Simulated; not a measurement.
# Mo2C monolayer: phonon inputs changed

Which inputs matter for the phonons of Mo2C monolayer, and which break the run?

Method: DFT PBEsol, scalar-relativistic, plane waves, PAW.

### 1. The structure

The cell holds 3 atoms: 1 C and 2 Mo. Its edges and angles: a = 2.954 Å, b = 2.954 Å, c = 28.600 Å, α = 90.0°, β = 90.0°, γ = 120.0°. Vacuum lies along c.

### 2. Phonons on a q mesh

The cell comes from relaxations at this level that are not shown. Stability and thermal properties need the whole zone. Linear response on a 6×6×1 q mesh gives force constants as far as a supercell of that size would.

input.yaml

```yaml
crystal:
  lattice:
    - [2.9535225041, 0.0, 0.0]
    - [-1.4767612521, 2.5578255192, 0.0]
    - [0.0, 0.0, 28.6]
  atoms:
    - { symbol: C, position: [0.0, 0.0, 0.3496503497] }
    - { symbol: Mo, position: [0.3333333333, 0.6666666667, 0.3906544774] }
    - { symbol: Mo, position: [0.6666666667, 0.3333333333, 0.308646222] }
  periodic: [true, true, false]
kpoints:
  mp_grid: { grid: [18, 18, 1] }
hamiltonian:
  xc: pbesol
scf:
  occupations: { method: methfessel_paxton, width: 0.15 }
output:
  eigenvalues: true
phonons:
  method: dfpt
  qmesh: [6, 6, 1]
  temperatures: { t_max: 1000, t_step: 50 }
  qpath:
    path:
      - [0.0, 0.0, 0.0]
      - [0.5, 0.0, 0.0]
      - [0.33333333, 0.33333333, 0.0]
      - [0.0, 0.0, 0.0]
    npoints: 10
```

Started as:

```bash
$ dft run input.yaml --threads 8 --pin off --max-ram 14336MiB --backend cpu --events-out ev --progress --plain --runs-dir out
```

Numbers of over 12 decimals in the logs are rounded to 6 here.

Log:

```text
Warning: crystal.symmetry: narrowed to the stabiliser of the run's FFT grids — unitary ops 12 → 6. A phonons.method: dfpt run fills in the rows of the dynamical matrix that it does not solve by its symmetry operations, which is exact only for operations that map its FFT grids onto themselves: filled in by any other, the frequencies could depend on the order in which like atoms are typed, or, by more than the grids' own error, on where the crystal sits among the grids' points. Excluded: 6 operations. The run can therefore solve more perturbations, solve them on more k-points, or both, and cost more. [rest of the remark cut]
Engine: dft, aarch64-unknown-linux-gnu
Pseudopotentials: kind: paw
Pseudopotential: C, paw, valence charge 4, recommended cutoff 420 eV (normal), C.paw
Pseudopotential: Mo, paw, valence charge 14, recommended cutoff 420 eV (normal), Mo.paw
Functional definition: PBEsol
  exchange = pbesol_x
  correlation = pbesol_c
Crystal: 3 atoms, lattice volume = 216.061 Å³
Basis set: ecut = 420 eV, 4139 PW (Γ), exchange–correlation on 40×40×384 points (8 copies of the dense FFT grid, shifted against one another)
Bands: 20, of which v1, the nominal top of the filled ones, is band 16 counted from 1 (15 counted from 0)
Symmetry: 12 space group operations
k-points: 37 of 324 (irreducible under 6 space group operations, time reversal used)
Non-local potential: C, projectors of the file, l = 0: 2, l = 1: 2, l = 2: 1
Non-local potential: Mo, projectors of the file, l = 0: 3, l = 1: 2, l = 2: 2, l = 3: 1
PAW form: soft (Blöchl's): semilocal exchange-correlation on the pseudo side does not see the compensation charge
PAW frozen core: C, regenerated for the run's functional, and the local potential with it (the file was generated under x = pbe(κ = 0.804, μ = 0.219515), c = pbe(β = 0.066725))
PAW frozen core: Mo, regenerated for the run's functional, and the local potential with it (the file was generated under x = pbe(κ = 0.804, μ = 0.219515), c = pbe(β = 0.066725))
PAW one-centre angular grid: C, 110 points (default); XC on 64 Gauss nodes
PAW one-centre angular grid: Mo, 590 points (default); XC on 64 Gauss nodes
Initial density: superposition of atomic densities (neutral atoms: chi_scale 0, normalization atom), corrected by the library's trained network
Initial wavefunctions: pseudopotential atomic-orbital guess
Functional: x = pbesol(κ = 0.804, μ = 0.123457), c = pbesol(β = 0.046)
SCF iter   1: F=—  HF=-10039.069145 eV  |F-HF|=—  |Δ(HF+E_count)|=         —  Δρ=4.75e-3  dr2=5.26e-2  ethr=1.77e-3  ⟨swp⟩=11.1  Hψ=5795  notcnv=0
preconditioner: auto → LDOS  [metal: Δε(μ)=0.090 eV  Ē_g=5.867 eV  σ=0.150 eV  W_gap=0.48  n_scr=18 (ndim 8)  ℏωp=10.1 eV  f_vac=0.757  D(μ)=2.01/eV (n_scr^D=10)  β→1.0]
SCF iter   2: F=—  HF=-10039.069704 eV  |F-HF|=—  |Δ(HF+E_count)|=   5.58e-4  S|Δr|=    0.00e0  Δρ=2.96e-3  dr2=2.85e-2  ethr=1.64e-4  ⟨swp⟩=3.6  Hψ=2024  notcnv=0  defer=3
SCF iter   3: F=—  HF=-10039.064224 eV  |F-HF|=—  |Δ(HF+E_count)|=   5.48e-3  S|Δr|=    0.00e0  Δρ=5.50e-4  dr2=1.56e-3  ethr=8.91e-5  ⟨swp⟩=2.8  Hψ=1187  notcnv=0  defer=3
SCF iter   4: F=—  HF=-10039.064129 eV  |F-HF|=—  |Δ(HF+E_count)|=   9.46e-5  S|Δr|=    0.00e0  Δρ=2.14e-4  dr2=1.53e-4  ethr=4.86e-6  ⟨swp⟩=4.1  Hψ=1818  notcnv=0  defer=3
SCF iter   5: F=—  HF=-10039.064115 eV  |F-HF|=—  |Δ(HF+E_count)|=   1.36e-5  S|Δr|=    0.00e0  Δρ=5.67e-5  dr2=8.69e-6  ethr=4.79e-7  ⟨swp⟩=3.9  Hψ=1730  notcnv=0  defer=3
SCF iter   6: F=—  HF=-10039.064121 eV  |F-HF|=—  |Δ(HF+E_count)|=   5.56e-6  S|Δr|=    0.00e0  Δρ=1.81e-5  dr2=9.04e-7  ethr=2.72e-8  ⟨swp⟩=4.0  Hψ=1851  notcnv=0  defer=3
SCF iter   7: F=—  HF=-10039.064262 eV  |F-HF|=—  |Δ(HF+E_count)|=   1.41e-4  S|Δr|=    0.00e0  Δρ=3.52e-6  dr2=3.51e-8  ethr=2.82e-9  ⟨swp⟩=4.1  Hψ=1833  notcnv=0  defer=1
SCF iter   8: F=—  HF=-10039.064262 eV  |F-HF|=—  |Δ(HF+E_count)|=   8.03e-8  S|Δr|=    0.00e0  Δρ=1.25e-6  dr2=2.68e-9  ethr=1.10e-10  ⟨swp⟩=3.3  Hψ=1680  notcnv=0  defer=1
SCF iter   9: F=—  HF=-10039.064262 eV  |F-HF|=—  |Δ(HF+E_count)|=   1.74e-8  S|Δr|=    0.00e0  Δρ=3.14e-7  dr2=1.88e-10  ethr=8.37e-12  ⟨swp⟩=4.1  Hψ=1847  notcnv=0  defer=1
SCF iter  10: F=-10039.064262 eV  HF=-10039.064262 eV  |F-HF|=1.82e-10  |Δ(HF+E_count)|=   2.35e-9  S|Δr|=    0.00e0  Δρ=7.27e-8  dr2=7.82e-12  ethr=1.00e-12  ⟨swp⟩=14.3  Hψ=7193  notcnv=0
SCF 1 converged in 10 iterations: F = -10039.064262 eV  dr2 = 7.82e-12
  greatest PAW one-centre occupation: 0.999 electrons in one spin orbital (limit 2), on the Mo atom at site 2 (counted from 0), in its partial waves of l = 0
phonons: the bands overlap, so this run is a metal and interpolates without the dipole-dipole term. If the crystal is really an insulator or semiconductor, its LO-TO splitting is missing
NSCF: frozen V_eff on 37 k-points
WARN: eigensolver did not converge in 2 slots of this pass, the one above among them; of largest residual over every band (k=8): 1 band(s) unlocked (lowest unlocked band 19, counted from 0; max residual 1.02e-5 eV among the unlocked bands, 1.02e-5 eV over every band); of lowest unlocked band (k=1): band 19
NSCF: frozen V_eff on 91 k-points
DFPT response loops at q = (0, 0, 0) (fractional): preconditioner auto → none (partly filled bands, converged f_vac=0.754); β = 0.50; Broyden in place of MSR1
NSCF: frozen V_eff on 342 k-points
DFPT response loops at q = (0, 0.166667, 0) (fractional): mixed as the last ones told, above
NSCF: frozen V_eff on 342 k-points
DFPT response loops at q = (0, 0.333333, 0) (fractional): mixed as the last ones told, above
NSCF: frozen V_eff on 182 k-points
DFPT response loops at q = (0, -0.5, 0) (fractional): mixed as the last ones told, above
NSCF: frozen V_eff on 648 k-points
DFPT response loops at q = (0.166667, 0.166667, 0) (fractional): mixed as the last ones told, above
NSCF: frozen V_eff on 648 k-points
DFPT response loops at q = (0.166667, 0.333333, 0) (fractional): mixed as the last ones told, above
NSCF: frozen V_eff on 342 k-points
DFPT response loops at q = (0.333333, 0.333333, 0) (fractional): mixed as the last ones told, above
SCF converged after 10 iterations
Stability not checked: this state was not tested for a lower state beside it, because cold or Methfessel-Paxton smearing, or corrected tetrahedra, fill the levels in a way that the test cannot read (fill_not_monotonic; see scf.lower_state_search)
Free energy (F): -10039.064262 eV
Harris-Foulkes:  -10039.064262 eV  (|F-HF|=1.82e-10)
Internal energy: -10039.067451 eV  (E = F + TS)
E sigma→0 (E₀):  -10039.065060 eV
Entropy (-TS):   0.003189 eV (1.063 meV/atom)
Fermi energy:    -5.014606 eV
--- Per-component energies (eV) ---
  E_band       = -900.439146
  E_kinetic    = 971.968882
  E_local      = -72655.735599  (includes V_loc(G=0)·N_el)
  E_nonlocal   = 316.989186
  E_hartree    = 35638.943838
  E_xc         = -411.446638
  E_vxc        = -514.836704  (∫ρ·V_xc dr)
  E_paw        = -6382.812775  (= ΣΔE_a)
  E_vpaw       = -296.712760  (= ΣTr[D̂ρ^β])
  E_aug_tail   = 0.000058  (compensation charges beyond the density's cutoff)
  E_ewald      = 32482.585898
  E_core_change = 0.439699  (= ΣΔE_core)
  E_smearing   = 0.003189  (= −TS)
  E_closure    = 0.000000  (closes the sum)
  Σ components = -10039.064262   (vs F -10039.064262, Δ=0.00e0)
--- Band table (eV; the first three rows and the last of 37) ---
  k-point 0: bands = [... 12 lower, -7.2485, -6.3848, -6.3848, -5.7154, -5.6493, -4.7854, -4.7854, -3.7168]
  k-point 1: bands = [... 12 lower, -7.2275, -6.5559, -6.3122, -5.7739, -5.5977, -4.8318, -4.8056, -3.6438]
  k-point 2: bands = [... 12 lower, -7.2229, -6.8650, -6.1036, -6.0562, -5.4901, -4.8909, -4.7080, -3.4900]
  k-point 36: bands = [... 12 lower, -6.8818, -6.7268, -6.7268, -5.4838, -3.7812, -3.7812, -2.1963, -2.1963]
--- Phonons (Γ-DFPT): 6 representative perturbations + reference (Σ response iterations 32) ---
  ASR residual: 8.199e-5 → 0.000e0 eV/Å²; symmetrization residual: 1.243e-5 eV/Å²
  The last average, over the group as it would stand without the narrowing to the FFT grids, took up to 7.293e-7 eV/Å² of the zone centre's force constants
  ASR residual per site (eV/Å²): 8.20e-5 3.68e-5 3.85e-5
  Γ frequencies (cm⁻¹): 0.00 0.00 0.00 165.38 165.38 221.44 646.96 646.96 671.57
--- Phonons (arbitrary-q DFPT): 7 irreducible q on the 6×6×1 mesh ---
  q = [0.0000, 0.0000, 0.0000] (star 1, of the zone-centre solve; hermiticity 1.33e-6, symmetrization 4.74e-11, taken by the last average 3.89e-8): -0.00 -0.00 -0.00 165.38 165.38 221.44 646.96 646.96 671.57
  q = [0.0000, 0.1667, 0.0000] (star 6, 9 solved perturbations on 171 of 324 k-point pairs; hermiticity 5.67e-7, symmetrization 1.44e-7, taken by the last average 7.26e-8): 38.57 88.90 91.37 167.43 171.92 237.00 610.77 632.08 654.14
  q = [0.0000, 0.3333, 0.0000] (star 6, 9 solved perturbations on 171 of 324 k-point pairs; hermiticity 6.93e-7, symmetrization 6.15e-8, taken by the last average 7.84e-8): 113.87 134.12 136.25 181.22 184.15 241.32 644.76 649.82 658.79
  q = [0.0000, -0.5000, 0.0000] (star 3, 9 solved perturbations on 91 of 324 k-point pairs; hermiticity 5.15e-5, symmetrization 1.23e-5, taken by the last average 2.16e-7): 143.27 149.58 161.33 180.25 213.22 249.69 648.25 654.39 700.31
  q = [0.1667, 0.1667, 0.0000] (star 6, 6 solved perturbations in 1485 linear systems a pass and spin channel, the states on 324 of 324 k-point pairs; hermiticity 5.43e-7, symmetrization 7.08e-10, taken by the last average 6.48e-8): 85.33 110.99 127.16 177.40 178.25 245.60 572.23 637.95 648.50
  q = [0.1667, 0.3333, 0.0000] (star 12, 9 solved perturbations on 324 of 324 k-point pairs: no pair is spared here; hermiticity 5.29e-7, symmetrization 0.00e0, taken by the last average 7.79e-8): 142.11 157.72 166.72 182.33 214.86 240.67 596.72 644.39 685.68
  q = [0.3333, 0.3333, 0.0000] (star 2, 6 solved perturbations in 705 linear systems a pass and spin channel, the states on 171 of 324 k-point pairs; hermiticity 5.41e-6, symmetrization 1.94e-6, taken by the last average 2.51e-8): 150.17 177.08 177.08 205.33 205.33 221.96 644.90 644.90 646.17
  sum rule: each row above includes the acoustic sum rule's correction from the zone centre's row sums; it moved no ω² by more than (1.36 cm⁻¹)²
  mesh force constants: q→R imaginary residual 3.34e-18; ASR residual 8.199e-5 → 0.000e0 eV/Å²; symmetrization residual 1.066e-14 eV/Å²
  interpolated dispersion: 31 rows × 9 modes
  density of states and harmonic sums: on the 24×24×1 q-mesh, interpolated from the force constants of a 6×6×1 supercell (no non-analytic term)
  largest difference from the sums on the solved wave vectors: F 1.41e-2 eV, S 1.82e-5 and C_V 4.04e-6 eV/K
  zero-point energy: 0.180634 eV/cell   skipped modes (ω ≤ 0): 6, of them read as no rigid motion or as one in doubt: 3 (3.125e-2 modes/cell left out, lowest -9.74 cm⁻¹)   left out of the sums: 4.05e-3 of the cell's modes: C_V's classical limit lies that fraction below 3 k_B per atom; for a crystal, a wire or a layer, F and S can be off by more, and a phonons.interpolated_qmesh denser along its periods is the remedy for the sampling
```

It took 8.7 min on 8 threads of Arm Neoverse V2, shared host; peak memory 2.9 GiB; 67 min of CPU time.

In the SCF lines HF is the Harris–Foulkes energy and dr2 the Hartree energy of the density residual, in eV; the loop may stop once dr2 is under the threshold and the program's other checks hold. Hψ counts applications of the Hamiltonian.

This step gave:

| Quantity | Value |
| --- | --- |
| gap on the k-mesh | 0 eV |
| sum-rule residual before enforcement | 8.20e-5 eV/Å² |
| lowest frequency on the path | -9.742 cm⁻¹ |
| point group | -3m |
| highest frequency on the path or at a solved wavevector | 700.9 cm⁻¹ |
| area per atom | 2.518 Å² |
| highest optical mode at the zone centre (no LO-TO term) | 671.6 cm⁻¹ |
| lowest optical zone-centre mode | 165.4 cm⁻¹ |
| lowest mode on the q mesh (acoustic modes at Γ apart) | 38.57 cm⁻¹ |

Frequencies (cm⁻¹) solved at each irreducible wavevector; negative means imaginary. Frequencies by wavevector, by row:

| q in reciprocal lattice units | star | mode 1 | mode 2 | mode 3 | mode 4 | mode 5 | mode 6 | mode 7 | mode 8 | mode 9 |
| --- | --- | --- | --- | --- | --- | --- | --- | --- | --- | --- |
| 0 0 0 | 1 | 0 | 0 | 0 | 165.4 | 165.4 | 221.4 | 647 | 647 | 671.6 |
| 0 0.1667 0 | 6 | 38.6 | 88.9 | 91.4 | 167.4 | 171.9 | 237 | 610.8 | 632.1 | 654.1 |
| 0 0.3333 0 | 6 | 113.9 | 134.1 | 136.2 | 181.2 | 184.2 | 241.3 | 644.8 | 649.8 | 658.8 |
| 0 -0.5 0 | 3 | 143.3 | 149.6 | 161.3 | 180.2 | 213.2 | 249.7 | 648.2 | 654.4 | 700.3 |
| 0.1667 0.1667 0 | 6 | 85.3 | 111 | 127.2 | 177.4 | 178.2 | 245.6 | 572.2 | 638 | 648.5 |
| 0.1667 0.3333 0 | 12 | 142.1 | 157.7 | 166.7 | 182.3 | 214.9 | 240.7 | 596.7 | 644.4 | 685.7 |
| 0.3333 0.3333 0 | 2 | 150.2 | 177.1 | 177.1 | 205.3 | 205.3 | 222 | 644.9 | 644.9 | 646.2 |

Symmetry leaves 7 wavevectors to solve. The lowest mode among them, the acoustic zeros apart, lies at q = (0, 0.167, 0) and is real, 38.6 cm⁻¹. Between them the interpolated path dips to 10i cm⁻¹.

### 3. Test: Gaussian smearing 0.01 eV

The change under test: Gaussian smearing 0.01 eV. Smearing changes how the states near the Fermi level or the gap screen a displacement. Against the base run the input also has a 2×2×1 q mesh.

input.yaml: that of step 2 with these lines changed.

```diff
@@ -15,3 +15,3 @@
 scf:
-  occupations: { method: methfessel_paxton, width: 0.15 }
+  occupations: { method: gaussian, width: 0.01 }
 output:
@@ -20,3 +20,3 @@
   method: dfpt
-  qmesh: [6, 6, 1]
+  qmesh: [2, 2, 1]
   temperatures: { t_max: 1000, t_step: 50 }
```

Log:

```text
[...]
Crystal: 3 atoms, lattice volume = 216.061 Å³
Basis set: ecut = 420 eV, 4139 PW (Γ), exchange–correlation on 40×40×384 points (8 copies of the dense FFT grid, shifted against one another)
Bands: 20, of which v1, the nominal top of the filled ones, is band 16 counted from 1 (15 counted from 0)
Symmetry: 12 space group operations
k-points: 37 of 324 (irreducible under 6 space group operations, time reversal used)
[...]
SCF iter   1: F=—  HF=-10039.072045 eV  |F-HF|=—  |Δ(HF+E_count)|=         —  Δρ=4.73e-3  dr2=5.30e-2  ethr=1.77e-3  ⟨swp⟩=13.1  Hψ=6056  notcnv=0
[...]
SCF iter  10: F=-10039.066254 eV  HF=-10039.066254 eV  |F-HF|=2.73e-11  |Δ(HF+E_count)|=  9.00e-10  Δρ=3.12e-8  dr2=8.48e-13  ethr=1.00e-12  ⟨swp⟩=14.6  Hψ=6032  notcnv=0
SCF 1 converged in 10 iterations: F = -10039.066254 eV  dr2 = 8.48e-13
[...]
NSCF: frozen V_eff on 37 k-points
[...]
SCF converged after 10 iterations
Free energy (F): -10039.066254 eV
[...]
Internal energy: -10039.066123 eV  (E = F + TS)
E sigma→0 (E₀):  -10039.066188 eV
Entropy (-TS):   -0.000131 eV (-0.044 meV/atom)
Fermi energy:    -5.025094 eV
[...]
--- Band table (eV; the first three rows and the last of 37) ---
  k-point 0: bands = [... 12 lower, -7.2694, -6.4089, -6.4089, -5.7286, -5.6628, -4.8076, -4.8076, -3.7392]
  k-point 1: bands = [... 12 lower, -7.2485, -6.5793, -6.3363, -5.7896, -5.6115, -4.8542, -4.8261, -3.6660]
  k-point 2: bands = [... 12 lower, -7.2443, -6.8876, -6.1275, -6.0749, -5.5047, -4.9137, -4.7259, -3.5120]
  k-point 36: bands = [... 12 lower, -6.9035, -6.7498, -6.7498, -5.5040, -3.8009, -3.8009, -2.2176, -2.2176]
[...]
ASR residual: 2.658e-5 → 0.000e0 eV/Å²; symmetrization residual: 1.142e-5 eV/Å²
[...]
ASR residual per site (eV/Å²): 1.77e-5 2.66e-5 2.57e-5
  Γ frequencies (cm⁻¹): 0.00 0.00 0.00 139.79 139.79 252.19 647.93 647.93 670.36
--- Phonons (arbitrary-q DFPT): 2 irreducible q on the 2×2×1 mesh ---
[...]
interpolated dispersion: 31 rows × 9 modes
[...]
zero-point energy: 0.186550 eV/cell   skipped modes (ω ≤ 0): 3   left out of the sums: 5.79e-4 of the cell's modes: C_V's classical limit lies that fraction below 3 k_B per atom; for a crystal, a wire or a layer, F and S can be off by more, and a phonons.interpolated_qmesh denser along its periods is the remedy for the sampling
```

Run time: 76 s. Hardware: 8 threads; peak memory 1.4 GiB.

This step gave:

```yaml
sum_rule_residual_before_enforcement: 2.66e-5 eV/Å²
lowest_frequency_on_the_path: 0 cm⁻¹
highest_frequency_on_the_path_or_at_a_solved_wavevector: 701.6 cm⁻¹
mean_frequency: 334.5 cm⁻¹
highest_optical_mode_at_the_zone_centre_no_lo_to_term: 670.4 cm⁻¹
lowest_optical_zone_centre_mode: 139.8 cm⁻¹
lowest_mode_on_the_q_mesh_acoustic_modes_at_gamma_apart: 139.8 cm⁻¹
edges_of_the_widest_gap_between_branches_on_path_and_mesh: 252.2, 647.9 cm⁻¹
```

Frequencies (cm⁻¹) solved at each irreducible wavevector; negative means imaginary. Frequencies by wavevector, by row:

| q in reciprocal lattice units | star | mode 1 | mode 2 | mode 3 | mode 4 | mode 5 | mode 6 | mode 7 | mode 8 | mode 9 |
| --- | --- | --- | --- | --- | --- | --- | --- | --- | --- | --- |
| 0 0 0 | 1 | 0 | 0 | 0 | 139.8 | 139.8 | 252.2 | 647.9 | 647.9 | 670.4 |
| 0 -0.5 0 | 3 | 142.7 | 153.4 | 167.2 | 180 | 214.9 | 252.2 | 649.9 | 658.7 | 701.6 |

Patterns of degenerate modes are one choice out of their space. Modes at Γ, with each element's share of the kinetic energy:

| mode | frequency (cm⁻¹) | symmetry | C % | Mo % |
| --- | --- | --- | --- | --- |
| 1 | 0.0 | acoustic | 6 | 94 |
| 2 | 0.0 | acoustic | 6 | 94 |
| 3 | 0.0 | acoustic | 6 | 94 |
| 4 | 139.8 | Eg | 0 | 100 |
| 5 | 139.8 | Eg | 0 | 100 |
| 6 | 252.2 | A1g | 0 | 100 |
| 7 | 647.9 | Eu | 94 | 6 |
| 8 | 647.9 | Eu | 94 | 6 |
| 9 | 670.4 | A2u | 94 | 6 |

Displacements in mode 5 (139.8 cm⁻¹), the largest set to 1:
```
C1   0.00  0.00  0.00
Mo2  0.53 -1.00  0.00
Mo3 -0.53  1.00  0.00
```

Displacements in mode 9 (670.4 cm⁻¹), the largest set to 1:
```
C1   0.00  0.00  1.00
Mo2  0.00  0.00 -0.06
Mo3  0.00  0.00 -0.06
```

With Gaussian smearing 0.01 eV the modes at Γ move by up to 30.8 cm⁻¹.

(Continued in part 2 of 2.)

[Logs are printed without paths, hosts, clocks, repeated set-up lines and the standing remarks that a program may print on its own settings, such as how far it seeks lower states.]

[Hosts, paths, dates, database ids (printed as entryN), source tags and the programs' standing remarks are cut or masked in the printed files.]
